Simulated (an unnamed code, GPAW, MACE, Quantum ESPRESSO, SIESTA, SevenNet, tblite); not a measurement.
**Random packing of 32SiO2-39SiC-29C (mol %) (83 atoms) in Quantum ESPRESSO**

Wanted: Quantum ESPRESSO inputs and outputs for random packing of 32SiO2-39SiC-29C (mol %) (83 atoms), checked against a plane-wave reference.

Program: Quantum ESPRESSO 7.5. Level of theory: the method is named at each step. Results are calculated unless marked as measured.

### 1. Set-up

The cell holds 83 atoms: 29 Si, 26 O and 28 C. Cell: a = 9.666 Å, b = 9.666 Å, c = 9.666 Å, α = 90.0°, β = 90.0°, γ = 90.0°. 83 atoms (29 Si, 26 O, 28 C) packed at random in a cube at 2.88 g/cm³ and pushed apart as soft spheres, cations and anions kept from their own kind; a start for melting by ab initio MD, not an equilibrated structure. Then every atom was moved at random, 0.02 Å r.m.s. a Cartesian component.

The yardstick, on the same geometry:

```
method                 : Kohn-Sham DFT, PBE, PAW, plane waves (unnamed code); cutoff 420 eV, Γ point, fermi-dirac smearing of 0.05 eV; PAW set soft_2
r.m.s. force component : 1.508 eV/Å
longest force          : 6.418 eV/Å
pressure               : 6.568 GPa
SCF cycles             : 10
time                   : 10 s on 4 threads of Arm Neoverse V1, shared host
CPU time               : 37 s
```

### 2. PBE, sssp-1.3.0-efficiency, 60/480 Ry

Method: Kohn-Sham DFT, PBE, SSSP efficiency 1.3.0 pseudopotentials, plane waves.

pw.in

```
&control
  calculation = 'scf'
  pseudo_dir = './pseudo'
  outdir = './tmp'
  disk_io = 'none'
  tprnfor = .true.
  tstress = .true.
/
&system
  ibrav = 0
  nat = 83
  ntyp = 3
  ecutwfc = 60
  ecutrho = 480
  nosym = .true.
  occupations = 'smearing'
  smearing = 'fd'
  degauss = 0.003675
/
&electrons
  conv_thr = 4.1e-07
  electron_maxstep = 100
  mixing_beta = 0.2
  mixing_mode = 'local-TF'
  diagonalization = 'david'
/
ATOMIC_SPECIES
Si 28.085 Si.upf
O 15.999 O.upf
C 12.011 C.upf
CELL_PARAMETERS angstrom
9.66570 0.00000 0.00000
0.00000 9.66570 0.00000
0.00000 0.00000 9.66570
ATOMIC_POSITIONS crystal
Si 0.69875 0.55380 0.88308
Si 0.07019 0.51098 0.22069
Si 0.45957 0.92920 0.43847
Si 0.89560 0.55851 0.70940
Si 0.95116 0.95799 0.63333
Si 0.85979 0.56916 0.08866
Si 0.43871 0.48805 0.78093
Si 0.96830 0.77154 0.20298
Si 0.80821 0.16574 0.68715
Si 0.61901 0.72925 0.67448
Si 0.64670 0.95650 0.26681
Si 0.97334 0.31268 0.56702
Si 0.72989 0.29741 0.89325
Si 0.12920 0.45399 0.71891
Si 0.12139 0.66901 0.41147
Si 0.44151 0.24765 0.48147
Si 0.09639 0.01893 0.29728
Si 0.19299 0.18927 0.53860
Si 0.05727 0.17793 0.76764
Si 0.32669 0.11788 0.24757
Si 0.93314 0.08894 0.98657
Si 0.11785 0.77395 0.64777
Si 0.37396 0.80748 0.66245
Si 0.94691 0.29554 0.31323
Si 0.00755 0.85234 0.92178
Si 0.62734 0.53948 0.35226
Si 0.27065 0.36586 0.29719
Si 0.33217 0.49652 0.55174
Si 0.85940 0.01622 0.39811
O 0.64932 0.67960 0.50404
O 0.80398 0.85423 0.45374
O 0.20297 0.40199 0.46016
O 0.62988 0.56402 0.09381
O 0.12933 0.68669 0.80713
O 0.07294 0.87815 0.08891
O 0.48532 0.79283 0.91190
O 0.36679 0.87992 0.22626
O 0.68176 0.85935 0.07059
O 0.08555 0.62857 0.08844
O 0.25268 0.84086 0.46535
O 0.37972 0.60876 0.40347
O 0.56721 0.07853 0.45037
O 0.33660 0.06728 0.42442
O 0.93066 0.67028 0.34075
O 0.73248 0.39022 0.25176
O 0.89779 0.41004 0.84551
O 0.81419 0.34807 0.47985
O 0.07934 0.00095 0.79543
O 0.15201 0.19509 0.28830
O 0.43126 0.31099 0.66042
O 0.42213 0.22086 0.13324
O 0.83351 0.79575 0.91142
O 0.64235 0.19070 0.06263
O 0.34276 0.96840 0.97419
O 0.57715 0.90673 0.67900
C 0.71730 0.19266 0.37036
[... 23 atom lines left out ...]
C 0.67955 0.71581 0.11239
C 0.18074 0.02457 0.08271
C 0.57197 0.18012 0.66963
C 0.54464 0.45976 0.03578
K_POINTS gamma
```

Started as:

```console
$ OMP_NUM_THREADS=1 mpirun -np 4 pw.x -in pw.in > output.txt
```

The log of the run:

```text
Program PWSCF
     gamma-point specific algorithms are used
     one sub-group per band group will be used
     scalapack distributed-memory algorithm (size of sub-group:  2*  2 procs)
     Parallelization info
     sticks:   dense  smooth     PW     G-vecs:    dense   smooth      PW
     Min        3186    1592    398               270486    95672   11982
     Max        3187    1593    400               270493    95675   11987
     Sum       12745    6369   1597              1081951   382691   47937
     bravais-lattice index     =            0
     lattice parameter (alat)  =      18.2655  a.u.
     unit-cell volume          =    6093.9170 (a.u.)^3
     number of atoms/cell      =           83
     number of atomic types    =            3
     number of electrons       =       384.00
     number of Kohn-Sham states=          230
     kinetic-energy cutoff     =      60.0000  Ry
     charge density cutoff     =     480.0000  Ry
     scf convergence threshold =      4.1E-07
     mixing beta               =       0.2000
     number of iterations used =            8  local-TF  mixing
     Exchange-correlation= SLA  PW   PBX  PBC
                           (   1   4   3   4   0   0   0)
     crystal axes: (cart. coord. in units of alat)
               a(1) = (   1.000000   0.000000   0.000000 )
               a(2) = (   0.000000   1.000000   0.000000 )
               a(3) = (   0.000000   0.000000   1.000000 )
     reciprocal axes: (cart. coord. in units 2 pi/alat)
               b(1) = (  1.000000  0.000000  0.000000 )
               b(2) = (  0.000000  1.000000  0.000000 )
               b(3) = (  0.000000  0.000000  1.000000 )
     PseudoPot. # 1 for Si:
     Pseudo is Ultrasoft + core correction, Zval =  4.0
     PseudoPot. # 2 for O :
     Pseudo is Projector augmented-wave + core cor, Zval =  6.0
     PseudoPot. # 3 for C :
     Pseudo is Projector augmented-wave + core cor, Zval =  4.0
     atomic species   valence    mass     pseudopotential
     Si                4.00    28.08500     Si( 1.00)
     O                 6.00    15.99900     O ( 1.00)
     C                 4.00    12.01100     C ( 1.00)
     No symmetry found
   Cartesian axes
     number of k points=     1  Fermi-Dirac smearing, width (Ry)=  0.0037
                       cart. coord. in units 2pi/alat
        k(    1) = (   0.0000000   0.0000000   0.0000000), wk =   2.0000000
     Dense  grid:   540976 G-vectors     FFT dimensions: ( 128, 128, 128)
     Smooth grid:   191346 G-vectors     FFT dimensions: (  96,  96,  96)
     Check: negative core charge=   -0.000001
     Initial potential from superposition of free atoms
     starting charge     383.9826, renormalised to     384.0000
     Starting wfcs are  332 randomized atomic wfcs
     Self-consistent Calculation
     iteration #  1     ecut=    60.00 Ry     beta= 0.20
     total energy              =   -1918.50696962 Ry
     estimated scf accuracy    <       8.47860314 Ry
     iteration #  2     ecut=    60.00 Ry     beta= 0.20
     total energy              =   -1917.36011420 Ry
     estimated scf accuracy    <       4.25459306 Ry
     iteration #  3     ecut=    60.00 Ry     beta= 0.20
     total energy              =   -1917.99719156 Ry
     estimated scf accuracy    <       0.59132758 Ry
     iteration #  4     ecut=    60.00 Ry     beta= 0.20
     total energy              =   -1918.01664945 Ry
     estimated scf accuracy    <       0.24224788 Ry
     iteration #  5     ecut=    60.00 Ry     beta= 0.20
     total energy              =   -1918.01962370 Ry
     estimated scf accuracy    <       0.12059320 Ry
     iteration #  6     ecut=    60.00 Ry     beta= 0.20
     total energy              =   -1918.02239896 Ry
     estimated scf accuracy    <       0.03161000 Ry
[...]
total energy              =   -1918.02744638 Ry
[...]
iteration # 14     ecut=    60.00 Ry     beta= 0.20
     total energy              =   -1918.02744742 Ry
     estimated scf accuracy    <       0.00000335 Ry
     iteration # 15     ecut=    60.00 Ry     beta= 0.20
     total energy              =   -1918.02744759 Ry
     estimated scf accuracy    <       0.00000159 Ry
     iteration # 16     ecut=    60.00 Ry     beta= 0.20
     End of self-consistent calculation
          k = 0.0000 0.0000 0.0000 ( 23969 PWs)   bands (ev):
   -17.0725 -15.8969 -15.7882 -15.3648 -15.2036 -14.9427 -14.5587 -14.4412
   -14.3793 -14.1020 -13.9813 -13.6286 -13.5839 -13.2247 -12.9444 -12.9076
   -12.7300 -12.0454 -11.6900 -11.5959 -11.4333 -11.4101 -11.1657 -10.9964
    -9.9784  -9.5213  -6.6843  -5.6165  -5.4683  -5.3697  -5.1012  -4.8487
    -4.5222  -4.4295  -4.2644  -4.2251  -4.1041  -4.0071  -3.8993  -3.7376
    -3.4835  -3.3896  -3.1941  -3.0951  -3.0505  -2.9270  -2.8754  -2.6392
[...]
9.0783   9.1793   9.2195   9.2644   9.3136   9.4292   9.4408   9.5154
     9.5593   9.5937   9.7183   9.7908   9.8331   9.9307   9.9952  10.0317
    10.0441  10.1245  10.2652  10.2758  10.3492  10.4267  10.4598  10.5167
    10.5946  10.6861  10.7396  10.7711  10.8771  10.9384
     the Fermi energy is     8.6403 ev
!    total energy              =   -1918.02744757 Ry
     estimated scf accuracy    <       0.00000036 Ry
     smearing contrib. (-TS)   =      -0.02120175 Ry
     internal energy E=F+TS    =   -1918.00624582 Ry
     The total energy is F=E-TS. E is the sum of the following terms:
     one-electron contribution =    -393.75926977 Ry
     hartree contribution      =     433.66403438 Ry
     xc contribution           =    -492.43090089 Ry
     ewald contribution        =   -1044.15225448 Ry
     one-center paw contrib.   =    -421.32785506 Ry
     convergence has been achieved in  16 iterations
     Forces acting on atoms (cartesian axes, Ry/au):
     atom    1 type  1   force =    -0.02096112   -0.01264697   -0.01715560
     atom    2 type  1   force =     0.04891402   -0.08583672    0.02551139
     atom    3 type  1   force =     0.02460374   -0.06939339    0.01944529
     atom    4 type  1   force =    -0.03104907   -0.04205310   -0.03272861
     atom    5 type  1   force =     0.01184235   -0.00458505   -0.01415728
     atom    6 type  1   force =    -0.06510035   -0.01201039   -0.00624975
[...]
atom   81 type  3   force =     0.02154635    0.13584734    0.03803816
     atom   82 type  3   force =    -0.01159812    0.00166871    0.03447746
     atom   83 type  3   force =     0.00507709    0.00495422    0.01683844
     Total force =     0.923274     Total SCF correction =     0.001170
     Computing stress (Cartesian axis) and pressure
          total   stress  (Ry/bohr**3)                   (kbar)     P=       65.11
   0.00035312   0.00007152   0.00002337           51.95       10.52        3.44
   0.00007152   0.00048266   0.00004535           10.52       71.00        6.67
   0.00002337   0.00004535   0.00049202            3.44        6.67       72.38
     Message from routine punch:
     Nothing written, as per user request (disk_io='none')
```

Banners, paths, timers and routine set-up lines are dropped from the logs unmarked, and long logs keep their key lines alone; longer cuts are marked.

Against the reference:

```
r.m.s. force component                  : 1.504 eV/Å
r.m.s. difference of force components   : 23.71 meV/Å
longest difference of force vectors     : 97.93 meV/Å
force difference over r.m.s. force      : 1.572 %
slope of forces against the reference's : 0.9972
correlation of force components         : 0.9999
pressure                                : 6.511 GPa
pressure difference                     : -0.0566 GPa
```

Length of the force difference by element (eV/Å):

```
element  atoms   mean   most
      C     28  0.035  0.098
      O     26  0.045  0.095
     Si     29   0.02  0.053
```

A closer look about O46, picked at random: 11 atoms, nearest first, numbered in the order of the input, with positions taken from that point.

```
atom      x      y      z  distance (Å)     Fx     Fy  Fz (eV/Å)
 O46   0.00   0.00   0.00          0.00  -1.77  -0.41      -2.37
 Si4  -0.02   1.44  -1.32          1.95  -0.80  -1.08      -0.84
Si13  -1.62  -1.09   0.46          2.01   0.83   0.03       0.82
 C67   1.42   1.08   0.95          2.02  -1.18  -2.01       0.18
 C63   0.49  -0.69   1.96          2.13   1.12   0.21       0.78
 Si1  -1.92   1.39   0.36          2.40  -0.54  -0.33      -0.44
Si14   2.24   0.42  -1.22          2.58   0.11  -0.60       1.86
Si19   1.54  -2.24  -0.75          2.82   1.04   2.67       1.55
 Si6  -0.37   1.54   2.35          2.83  -1.67  -0.31      -0.16
Si12   0.73  -0.94  -2.69          2.94  -0.29  -0.78       0.27
 Si9  -0.87  -2.36  -1.53          2.94  -1.61  -0.91       0.74
```

Forces lie 1.6 % from the reference's.

### 3. Results

| Item | Value |
| --- | --- |
| force difference from the reference | QE PBE, sssp-1.3.0-efficiency, 60/480 Ry, 1.6 % |

In words: PBE on plane waves or a grid with other potentials, cutoffs or grids differs from the reference by 1.6 % (QE PBE, sssp-1.3.0-efficiency, 60/480 Ry) of the r.m.s. force; this holds the reference's own error, so differences of a few per cent don't tell which side is nearer the exact PBE result (QE's 60 Ry are 816 eV, against the reference's 420 eV). The reference's pressure of 6.6 GPa belongs to a cell and atoms that aren't relaxed at this level. The electronic-structure runs sample only Γ, in a cell whose shortest periodic width is 10 Å, which is coarse for a cell with partly filled levels.

[Also dropped from logs without a mark: logging warnings of Python, and SIESTA's first energy breakdown and zero terms.]

[Logs are printed without paths, hosts, clocks, repeated set-up lines and the standing remarks that a program may print on its own settings, such as how far it seeks lower states.]

[Hosts, paths, dates, database ids (printed as entryN), source tags and the programs' standing remarks are cut or masked in the printed files.]
